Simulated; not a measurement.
# What other settings do to the phonons of ZrSeS monolayer, Janus

Which inputs matter for the phonons of ZrSeS monolayer, Janus, and which break the run?

Calculated with an electronic-structure code; DFT PBEsol, scalar-relativistic, plane waves, PAW; PAW set soft_1.

### Step 1. Starting point

The cell holds 3 atoms: 1 Zr, 1 S and 1 Se. Cell: a = 3.685 Å, b = 3.685 Å, c = 30.000 Å, α = 90.0°, β = 90.0°, γ = 120.0°. It derives from ZrSeS. Vacuum lies along c.

Coordinates:

```cif
data_structure
_symmetry_space_group_name_H-M 'P 1'
_symmetry_Int_Tables_number 1
_cell_length_a 3.6853
_cell_length_b 3.6853
_cell_length_c 30.0000
_cell_angle_alpha 90.000
_cell_angle_beta 90.000
_cell_angle_gamma 120.000
_cell_volume 352.86
loop_
_atom_site_label
_atom_site_type_symbol
_atom_site_fract_x
_atom_site_fract_y
_atom_site_fract_z
_atom_site_occupancy
Zr1 Zr 0.00000 0.00000 0.33493 1
S2 S 0.33333 0.66667 0.38126 1
Se3 Se 0.66667 0.33333 0.28048 1
```

### Step 2. Linear response at the zone centre

The cell comes from relaxations at this level that are not shown. The zone centre comes first: it holds the modes that light can see, as far as symmetry allows. The response to a homogeneous field gives the Born charges and the dielectric tensor, and its change with displacement the Raman tensors.

input.yaml

```yaml
crystal:
  lattice:
    - [3.6853340602, 0.0, 0.0]
    - [-1.8426670301, 3.1915929175, 0.0]
    - [0.0, 0.0, 30.0]
  atoms:
    - { symbol: Zr, position: [0.0, 0.0, 0.3349282249] }
    - { symbol: S, position: [0.3333333333, 0.6666666667, 0.3812583973] }
    - { symbol: Se, position: [0.6666666667, 0.3333333333, 0.2804800446] }
  periodic: [true, true, false]
kpoints:
  mp_grid: { grid: [12, 12, 1] }
hamiltonian:
  xc: pbesol
  pseudopotentials: { kind: paw, paw: { folder: soft_1 }, xc_functional: pbe }
scf:
  occupations: { method: fixed }
output:
  eigenvalues: true
phonons:
  method: dfpt
  dielectric: true
  raman: true
```

Command:

```bash
$ dft run input.yaml --threads 4 --pin off --max-ram 16384MiB --backend cpu --events-out ev --progress --plain --runs-dir out
```

Numbers of over 12 decimals in the logs are rounded to 6 here.

The log of the run:

```text
Warning: phonons.dielectric: true without phonons.rigid_motions: the static dielectric tensor ε⁰ will be withheld (ε∞, Z* and the rows of modes are given); for a crystal or a slab, whose only rigid motions are the translations, set phonons.rigid_motions: translations
Engine: dft, aarch64-unknown-linux-gnu
Pseudopotentials: kind: paw
Pseudopotential: Zr, paw, valence charge 12, recommended cutoff 420 eV (normal), soft_1/Zr.paw
Pseudopotential: S, paw, valence charge 6, recommended cutoff 420 eV (normal), soft_1/S.paw
Pseudopotential: Se, paw, valence charge 16, recommended cutoff 420 eV (normal), soft_1/Se.paw
Functional definition: PBEsol
  exchange = pbesol_x
  correlation = pbesol_c
Crystal: 3 atoms, lattice volume = 352.863 Å³
Basis set: ecut = 420 eV, 6905 PW (Γ), exchange–correlation on 50×50×432 points (8 copies of the dense FFT grid, shifted against one another)
Bands: 21, of which v1, the nominal top of the filled ones, is band 17 counted from 1 (16 counted from 0)
Symmetry: 6 space group operations
k-points: 43 of 144 (irreducible under 2 space group operations, time reversal used)
Non-local potential: Zr, projectors of the file, l = 0: 3, l = 1: 2, l = 2: 2, l = 3: 1
Non-local potential: S, projectors of the file, l = 0: 2, l = 1: 2, l = 2: 1
Non-local potential: Se, projectors of the file, l = 0: 2, l = 1: 2, l = 2: 3, l = 3: 1
PAW form: soft (Blöchl's): semilocal exchange-correlation on the pseudo side does not see the compensation charge
PAW frozen core: Zr, regenerated for the run's functional, and the local potential with it (the file was generated under x = pbe(κ = 0.804, μ = 0.219515), c = pbe(β = 0.066725))
PAW frozen core: S, regenerated for the run's functional, and the local potential with it (the file was generated under x = pbe(κ = 0.804, μ = 0.219515), c = pbe(β = 0.066725))
PAW frozen core: Se, regenerated for the run's functional, and the local potential with it (the file was generated under x = pbe(κ = 0.804, μ = 0.219515), c = pbe(β = 0.066725))
PAW one-centre angular grid: Zr, 590 points (default); XC on 64 Gauss nodes
PAW one-centre angular grid: S, 110 points (default); XC on 64 Gauss nodes
PAW one-centre angular grid: Se, 590 points (default); XC on 64 Gauss nodes
Initial density: superposition of atomic densities (neutral atoms: chi_scale 0, normalization atom)
Initial wavefunctions: pseudopotential atomic-orbital guess
Functional: x = pbesol(κ = 0.804, μ = 0.123457), c = pbesol(β = 0.046)
SCF iter   1: F=—  HF=-10442.752227 eV  |F-HF|=—  |Δ(HF+E_count)|=         —  Δρ=1.92e-2  dr2=2.04e0  ethr=3.10e-3  ⟨swp⟩=7.5  Hψ=5307  notcnv=0  defer=83
preconditioner: auto → none  [insulator: Δε(μ)=1.204 eV  Ē_g=8.253 eV  n_scr=16 (ndim 8)  ℏωp=7.9 eV  f_vac=0.765  ε∞_Penn≈1.9]
SCF iter   2: F=—  HF=-10442.170771 eV  |F-HF|=—  |Δ(HF+E_count)|=   5.81e-1  Δρ=8.96e-3  dr2=3.77e-1  ethr=3.10e-3  ⟨swp⟩=4.5  Hψ=2554  notcnv=0  defer=81
SCF iter   3: F=—  HF=-10442.152289 eV  |F-HF|=—  |Δ(HF+E_count)|=   1.85e-2  Δρ=5.42e-3  dr2=3.05e-1  ethr=1.11e-3  ⟨swp⟩=4.1  Hψ=1806  notcnv=0  defer=86
SCF iter   4: F=—  HF=-10442.110056 eV  |F-HF|=—  |Δ(HF+E_count)|=   4.22e-2  Δρ=2.86e-3  dr2=7.15e-2  ethr=8.98e-4  ⟨swp⟩=3.7  Hψ=1418  notcnv=0  defer=86
SCF iter   5: F=—  HF=-10442.121768 eV  |F-HF|=—  |Δ(HF+E_count)|=   1.17e-2  Δρ=2.43e-3  dr2=1.93e-1  ethr=2.10e-4  ⟨swp⟩=4.1  Hψ=1824  notcnv=0  defer=86  recentre
SCF iter   6: F=—  HF=-10442.103112 eV  |F-HF|=—  |Δ(HF+E_count)|=   1.87e-2  Δρ=9.20e-4  dr2=8.46e-3  ethr=2.10e-4  ⟨swp⟩=3.7  Hψ=1537  notcnv=0  defer=86
SCF iter   7: F=—  HF=-10442.102279 eV  |F-HF|=—  |Δ(HF+E_count)|=   8.32e-4  Δρ=1.89e-4  dr2=1.63e-4  ethr=2.49e-5  ⟨swp⟩=3.1  Hψ=1527  notcnv=0  defer=86
SCF iter   8: F=—  HF=-10442.102287 eV  |F-HF|=—  |Δ(HF+E_count)|=   7.25e-6  Δρ=6.10e-5  dr2=2.32e-5  ethr=4.78e-7  ⟨swp⟩=3.7  Hψ=2155  notcnv=0  defer=86
SCF iter   9: F=—  HF=-10442.102284 eV  |F-HF|=—  |Δ(HF+E_count)|=   2.86e-6  Δρ=1.81e-5  dr2=9.05e-7  ethr=6.83e-8  ⟨swp⟩=3.0  Hψ=1467  notcnv=0  defer=86
SCF iter  10: F=—  HF=-10442.102362 eV  |F-HF|=—  |Δ(HF+E_count)|=   7.84e-5  Δρ=3.81e-6  dr2=1.49e-7  ethr=2.66e-9  ⟨swp⟩=3.6  Hψ=1777  notcnv=0  defer=84
[...]
SCF iter  12: F=—  HF=-10442.102362 eV  |F-HF|=—  |Δ(HF+E_count)|=   1.70e-9  Δρ=2.63e-7  dr2=2.35e-10  ethr=1.00e-11  ⟨swp⟩=3.3  Hψ=1825  notcnv=0  defer=84
SCF iter  13: F=—  HF=-10442.102362 eV  |F-HF|=—  |Δ(HF+E_count)|=  2.15e-10  Δρ=1.01e-7  dr2=2.25e-10  ethr=1.00e-12  ⟨swp⟩=20.3  Hψ=9007  notcnv=0
SCF iter  14: F=-10442.102362 eV  HF=-10442.102362 eV  |F-HF|=3.09e-11  |Δ(HF+E_count)|=  4.55e-11  Δρ=2.85e-8  dr2=3.88e-12  ethr=1.00e-12  ⟨swp⟩=7.8  Hψ=5279  notcnv=0
SCF 1 converged in 14 iterations: F = -10442.102362 eV  dr2 = 3.88e-12
  greatest PAW one-centre occupation: 1.000 electrons in one spin orbital (limit 2), on the Se atom at site 2 (counted from 0), in its partial waves of l = 2
DFPT response loops at Γ: preconditioner auto → none (the input reference at scf.mixing.eps_inf says where Resta's filter doesn't serve); β = 0.50; Broyden in place of MSR1
── the response to a field inside a basis, on 16×16×2 k-points: an SCF that follows is theirs, and a resumed run solves both again ──
Bands: 18, of which v1, the nominal top of the filled ones, is band 17 counted from 1 (16 counted from 0)
k-points: 136
Initial density: handed on by an earlier stage of this run
Initial wavefunctions: pseudopotential atomic-orbital guess (no wavefunctions were taken with the density)
Eigensolver: Dense (136 Hₖ)
SCF iter   1: F=—  HF=-10442.097902 eV  |F-HF|=—  |Δ(HF+E_count)|=         —  Δρ=5.04e-5  dr2=2.83e-6  ethr=1.00e-1
preconditioner: auto → none  [insulator: Δε(μ)=0.600 eV  Ē_g=6.173 eV  n_scr=16 (ndim 8)  ℏωp=7.9 eV  f_vac=0.774  ε∞_Penn≈2.6]
SCF iter   2: F=—  HF=-10442.097904 eV  |F-HF|=—  |Δ(HF+E_count)|=   1.38e-6  Δρ=2.71e-5  dr2=4.86e-6  ethr=8.32e-9
SCF iter   3: F=—  HF=-10442.097906 eV  |F-HF|=—  |Δ(HF+E_count)|=   1.93e-6  Δρ=2.67e-5  dr2=2.14e-5  ethr=8.32e-9  recentre
SCF iter   4: F=—  HF=-10442.097904 eV  |F-HF|=—  |Δ(HF+E_count)|=   1.98e-6  Δρ=8.29e-6  dr2=4.58e-7  ethr=8.32e-9
SCF iter   5: F=—  HF=-10442.097904 eV  |F-HF|=—  |Δ(HF+E_count)|=   1.09e-8  Δρ=3.39e-6  dr2=1.51e-8  ethr=1.35e-9
SCF iter   6: F=—  HF=-10442.097904 eV  |F-HF|=—  |Δ(HF+E_count)|=   6.09e-9  Δρ=8.46e-7  dr2=9.54e-10  ethr=4.43e-11
SCF iter   7: F=-10442.097904 eV  HF=-10442.097904 eV  |F-HF|=9.64e-11  |Δ(HF+E_count)|=  3.60e-10  Δρ=1.10e-7  dr2=2.37e-11  ethr=2.81e-12
SCF 1 converged in 7 iterations: F = -10442.097904 eV  dr2 = 2.37e-11
DFPT response loops at Γ: mixed as the last ones told, above
DFPT response loops at Γ: mixed as the last ones told, above
SCF converged after 14 iterations
Free energy (F): -10442.102362 eV
Harris-Foulkes:  -10442.102362 eV  (|F-HF|=3.09e-11)
Internal energy: -10442.102362 eV  (E = F + TS)
E sigma→0 (E₀):  -10442.102362 eV
Fermi energy:    -5.784075 eV
--- Per-component energies (eV) ---
  E_band       = -1003.805844
  E_kinetic    = 532.405263
  E_local      = -57408.078101  (includes V_loc(G=0)·N_el)
  E_nonlocal   = -243.688851
  E_hartree    = 28382.560102
  E_xc         = -326.718016
  E_vxc        = -355.791073  (∫ρ·V_xc dr)
  E_paw        = -5587.944563  (= ΣΔE_a)
  E_vpaw       = -293.773023  (= ΣTr[D̂ρ^β])
  E_aug_tail   = -0.000397  (compensation charges beyond the density's cutoff)
  E_ewald      = 24208.126078
  E_core_change = 1.236122  (= ΣΔE_core)
  E_smearing   = -0.000000  (= −TS)
  E_closure    = -0.000000  (closes the sum)
  Σ components = -10442.102362   (vs F -10442.102362, Δ=0.00e0)
--- Band table (eV; the first three rows and the last of 43) ---
  k-point 0: bands = [... 13 lower, -8.7145, -7.0440, -5.7841, -5.7841, -4.5881, -4.5881, -3.8033, -0.9779]
  k-point 1: bands = [... 13 lower, -8.6771, -6.8826, -6.3420, -6.0402, -4.5059, -4.2941, -3.6568, -1.4260]
  k-point 2: bands = [... 13 lower, -8.5889, -7.4276, -6.5780, -6.4451, -4.6090, -3.7939, -3.3662, -1.8407]
  k-point 42: bands = [... 13 lower, -8.7139, -8.2212, -8.0546, -7.2653, -4.0505, -3.5106, -2.7295, -1.5642]
--- Phonons (Γ-DFPT): 6 representative perturbations + reference, on 43 of 144 k-points (Σ response iterations 26) ---
  k mesh reduced under 2 symmetry operations, with k and −k counted as one. Each operation leaves every solved perturbation unchanged. A smaller set is not considered because the run solves the response to a homogeneous field
  ASR residual: 4.775e-5 → 0.000e0 eV/Å²; symmetrization residual: 1.228e-5 eV/Å²
  ASR residual per site (eV/Å²): 2.70e-5 4.78e-5 1.82e-5
  Γ frequencies (cm⁻¹): 0.00 0.00 0.00 116.59 116.59 223.06 223.06 227.61 319.45
  ε∞ (high-frequency dielectric tensor):
        3.798212     0.000000     0.000000
        0.000000     3.798212    -0.000000
        0.000000    -0.000000     1.165825
  α∞ (the layer's polarisability for a field applied outside it; Å, Gaussian; ε∞ is over the cell's 30.000 Å):
        6.680238     0.000000     0.000000
        0.000000     6.680238    -0.000000
        0.000000    -0.000000     0.395879
  ε⁰ (static dielectric tensor): not given — the deck does not say what the cell's rigid motions are, and on a molecule in a box or a wire the rigid rotations would enter the sum over the modes at Γ. For a crystal or a slab, whose only rigid motions are the translations, set phonons.rigid_motions: translations.
  Born effective charges Z* (e; rows j = field, columns β = displacement):
    site 0:
         7.33982   -0.00000    0.00000
        -0.00000    7.33982   -0.00000
         0.00000   -0.00000    0.33912
    site 1:
        -3.78036   -0.00000   -0.00000
         0.00000   -3.78036   -0.00000
        -0.00000    0.00000   -0.20030
    site 2:
        -3.55946    0.00000   -0.00000
         0.00000   -3.55946    0.00000
        -0.00000    0.00000   -0.13881
  Z* charge neutrality: 9.243e-4 e pre-enforcement
  solved inside a basis spanned on kpoints, on 16×16×2 k-points transformed towards the longest dipole: ε∞ is read to err by 1.5e-2, Z* by 4.9e-2 e (field_mesh: kpoints solves on kpoints); Z* is corrected for what the basis lacks
  Raman tensors (in the event stream and the table raman_tensors.tsv): an entry may err by 3.4e0 Å², one of the second-order susceptibility by 2.5e0 pm/V (basis, points and sum rule); their sum over the sites missed zero by 1.502e-3 Å² ahead of its enforcement
  optical modes at Γ without the LO–TO term, one row a degenerate level:
      ω (cm⁻¹)  modes    IR ((D/Å)²/amu)  static Raman (Å⁴/amu)  depolarisation
        116.59      2            33.4128               107.8416           0.750
        223.06      2            21.8079               178.6801           0.750
        227.61      1             0.0042              4517.0430           0.122
        319.45      1             0.0594              1194.1075           0.130
```

The job ended after 13 min (4 threads of Arm Neoverse V1, shared host; peak memory 3.2 GiB; 51 min of CPU time).

This step gave:

```yaml
gap_on_the_k_mesh: 0.5727 eV
sum_rule_residual_before_enforcement: 4.78e-5 eV/Å²
miss_of_the_charge_sum_rule: 9.24e-4 e
estimated_error_of_the_dielectric_tensor: 0.01476
estimated_error_of_the_born_charges: 0.04878 e
point_group: 3m
area_per_atom: 3.921 Å²
highest_optical_mode_at_the_zone_centre_no_lo_to_term: 319.4 cm⁻¹
lowest_optical_zone_centre_mode: 116.6 cm⁻¹
largest_born_charge_third_of_the_trace: 5.006 e
```

Without the LO-TO term. Patterns of degenerate modes are one choice out of their space. The modes at Γ (shares of kinetic energy by element, %):

```
mode  frequency (cm⁻¹)  symmetry  Zr %  S %  Se %
   1               0.0  acoustic    45   16    39
   2               0.0  acoustic    45   16    39
   3               0.0  acoustic    45   16    39
   4             116.6         E    48    0    52
   5             116.6         E    48    0    52
   6             223.1         E     7   84     9
   7             223.1         E     7   84     9
   8             227.6        A1    22   18    60
   9             319.4        A1    33   66     1
```

Displacements in mode 4 (116.6 cm⁻¹), the largest set to 1:
```
Zr1  0.00 -0.90  0.00
S2   0.00  0.10  0.00
Se3  0.00  1.00  0.00
```

Displacements in mode 9 (319.4 cm⁻¹), the largest set to 1:
```
Zr1  0.00  0.00 -0.42
S2   0.00  0.00  1.00
Se3  0.00  0.00  0.08
```

Before it was imposed, the acoustic sum rule was missed by 4.8e-5 eV/Å² and the charge sum rule by 9.2e-4 e. Small misses are needed for a sound result but don't prove that mesh and cutoff are converged. The lowest optical mode is real, 117 cm⁻¹.

### Step 3. The dispersion

Stability and thermal properties need the whole zone. Linear response on a 6×6×1 q mesh gives force constants as far as a supercell of that size would, and the tensors from the zone-centre run are typed in so that the long-range dipole term is interpolated apart.

input.yaml, the sections that differ from step 2:

```yaml
phonons:
  method: dfpt
  qmesh: [6, 6, 1]
  temperatures: { t_max: 1000, t_step: 50 }
  qpath:
    path:
      - [0.0, 0.0, 0.0]
      - [0.5, 0.0, 0.0]
      - [0.33333333, 0.33333333, 0.0]
      - [0.0, 0.0, 0.0]
    npoints: 10
  isolated: true
  non_analytic_term:
    high_frequency_dielectric_tensor: [[3.7982, 0.0, 0.0], [0.0, 3.7982, 0.0], [0.0, 0.0, 1.1658]]
    born_effective_charges:
      - { species: Zr, tensor: [[7.3398, 0.0, 0.0], [0.0, 7.3398, 0.0], [0.0, 0.0, 0.3391]] }
      - { species: S, tensor: [[-3.7804, 0.0, 0.0], [0.0, -3.7804, 0.0], [0.0, 0.0, -0.2003]] }
      - { species: Se, tensor: [[-3.5595, 0.0, 0.0], [0.0, -3.5595, 0.0], [0.0, 0.0, -0.1388]] }
    source: "zone-centre run at this cell"
# crystal, kpoints, hamiltonian, scf, output: as in step 2
```

The log of the run:

```text
Warning: phonons: the dynamical matrix that this run interpolates holds no multipole term above the dipole-dipole one, and a site of this crystal is no centre of inversion, so its interpolated transverse optical and acoustic branches and sound speeds can stay off near Gamma, and the density of states and the thermodynamics with them. What a run solves at a wave vector of phonons.qpoints, Gamma apart, where the deck admits one, is free of this, and under fd what a larger phonons.supercell samples
[...]
Crystal: 3 atoms, lattice volume = 352.863 Å³
Basis set: ecut = 420 eV, 6905 PW (Γ), exchange–correlation on 50×50×432 points (8 copies of the dense FFT grid, shifted against one another)
Bands: 21, of which v1, the nominal top of the filled ones, is band 17 counted from 1 (16 counted from 0)
Symmetry: 6 space group operations
k-points: 19 of 144 (time reversal used)
[...]
SCF iter   1: F=—  HF=-10442.752597 eV  |F-HF|=—  |Δ(HF+E_count)|=         —  Δρ=1.92e-2  dr2=2.04e0  ethr=3.10e-3  ⟨swp⟩=7.4  Hψ=2347  notcnv=0  defer=36
[...]
SCF iter  15: F=-10442.102362 eV  HF=-10442.102362 eV  |F-HF|=9.28e-11  |Δ(HF+E_count)|=  3.64e-12  Δρ=1.80e-8  dr2=5.67e-12  ethr=1.00e-12  ⟨swp⟩=6.9  Hψ=2168  notcnv=0
SCF 1 converged in 15 iterations: F = -10442.102362 eV  dr2 = 5.67e-12
[...]
NSCF: frozen V_eff on 19 k-points
[...]
DFPT response loops at q = (0, 0, 0) (fractional): preconditioner auto → none (the input reference at scf.mixing.eps_inf says where Resta's filter doesn't serve); β = 0.50; Broyden in place of MSR1
[...]
SCF converged after 15 iterations
Free energy (F): -10442.102362 eV
[...]
Internal energy: -10442.102362 eV  (E = F + TS)
E sigma→0 (E₀):  -10442.102362 eV
Fermi energy:    -5.784075 eV
[...]
--- Band table (eV; the first three rows and the last of 19) ---
  k-point 0: bands = [... 13 lower, -8.7145, -7.0440, -5.7841, -5.7841, -4.5881, -4.5881, -3.8033, -0.9779]
  k-point 1: bands = [... 13 lower, -8.6771, -6.8826, -6.3420, -6.0402, -4.5059, -4.2941, -3.6568, -1.4260]
  k-point 2: bands = [... 13 lower, -8.5889, -7.4276, -6.5780, -6.4451, -4.6090, -3.7939, -3.3662, -1.8407]
  k-point 18: bands = [... 13 lower, -9.2858, -8.0902, -7.8777, -7.8117, -3.8111, -3.2924, -3.0386, -1.0919]
--- Phonons (Γ-DFPT): 6 representative perturbations + reference (Σ response iterations 27) ---
  ASR residual: 1.092e-5 → 0.000e0 eV/Å²; symmetrization residual: 3.593e-6 eV/Å²
  ASR residual per site (eV/Å²): 3.16e-6 1.09e-5 6.57e-7
  Γ frequencies (cm⁻¹): 0.00 0.00 0.00 116.59 116.59 223.06 223.06 227.61 319.45
--- Phonons (arbitrary-q DFPT): 7 irreducible q on the 6×6×1 mesh ---
  q = [0.0000, 0.0000, 0.0000] (star 1, of the zone-centre solve; hermiticity 4.75e-7, symmetrization 5.48e-12): -0.00 0.00 0.00 116.59 116.59 223.06 223.06 227.61 319.45
  q = [0.0000, 0.1667, 0.0000] (star 6, 9 solved perturbations on 78 of 144 k-point pairs; hermiticity 5.78e-7, symmetrization 5.32e-10): 17.83 50.66 82.43 123.71 179.56 220.54 223.04 294.04 309.54
[...]
q = [0.1667, 0.1667, 0.0000] (star 6, 6 solved perturbations in 666 linear systems a pass and spin channel, the states on 144 of 144 k-point pairs; hermiticity 7.42e-7, symmetrization 2.39e-10): 41.72 83.53 124.07 142.40 189.24 206.72 235.35 284.22 304.93
[...]
sum rule: each row above includes the acoustic sum rule's correction from the zone centre's row sums; it moved no ω² by more than (0.30 cm⁻¹)²
  mesh force constants: q→R imaginary residual 2.40e-18; ASR residual 1.092e-5 → 0.000e0 eV/Å²; symmetrization residual 8.882e-15 eV/Å²
  interpolated dispersion: 31 rows × 9 modes
  density of states and harmonic sums: on the 24×24×1 q-mesh, interpolated from the force constants of a 6×6×1 supercell (with the dipole–dipole term of supplied tensors)
  largest difference from the sums on the solved wave vectors: F 2.59e-2 eV, S 3.27e-5 and C_V 6.72e-6 eV/K
  zero-point energy: 0.100137 eV/cell   skipped modes (ω ≤ 0): 3   left out of the sums: 5.79e-4 of the cell's modes: C_V's classical limit lies that fraction below 3 k_B per atom; for a crystal, a wire or a layer, F and S can be off by more, and a phonons.interpolated_qmesh denser along its periods is the remedy for the sampling
```

Run time: 20 min. Hardware: 4 threads; peak memory 2.8 GiB; 79 min of CPU time.

Numbers from this step:

| Item | Value |
| --- | --- |
| sum-rule residual before enforcement | 1.09e-5 eV/Å² |
| lowest frequency on the path | 0 cm⁻¹ |
| highest frequency on the path or at a solved wavevector | 319.5 cm⁻¹ |
| mean frequency | 179.7 cm⁻¹ |
| lowest mode on the q mesh (acoustic modes at Γ apart) | 17.83 cm⁻¹ |
| zero-point energy per atom | 33.38 meV |
| heat capacity at 300 K | 23.18 J/(mol atoms K) |
| vibrational entropy at 300 K | 33.56 J/(mol atoms K) |

Frequencies (cm⁻¹) solved at each irreducible wavevector; negative means imaginary. Frequencies by wavevector, by row:

```
q in reciprocal lattice units  star  mode 1  mode 2  mode 3  mode 4  mode 5  mode 6  mode 7  mode 8  mode 9
                        0 0 0     1       0       0       0   116.6   116.6   223.1   223.1   227.6   319.4
                   0 0.1667 0     6    17.8    50.7    82.4   123.7   179.6   220.5     223     294   309.5
                   0 0.3333 0     6    50.9    86.5   121.4   135.2   185.6   212.7   223.1   278.8   307.9
                     0 -0.5 0     3    60.9    97.8   117.7   147.1   176.7   217.1     223   284.9   300.1
              0.1667 0.1667 0     6    41.7    83.5   124.1   142.4   189.2   206.7   235.3   284.2   304.9
              0.1667 0.3333 0    12    57.4   116.5   143.3     154   180.2   208.1   243.6   280.5   297.6
              0.3333 0.3333 0     2    57.5   141.5   142.8   172.2   176.9   201.4     255   281.8   287.9
```

Symmetry leaves 7 wavevectors to solve. The lowest mode among them, the acoustic zeros apart, lies at q = (0, 0.167, 0) and is real, 17.8 cm⁻¹.

(Part 1 of 2 ends here.)

[Logs are printed without paths, hosts, clocks, repeated set-up lines and the standing remarks that a program may print on its own settings, such as how far it seeks lower states.]

[Hosts, paths, dates, database ids (printed as entryN), source tags and the programs' standing remarks are cut or masked in the printed files.]
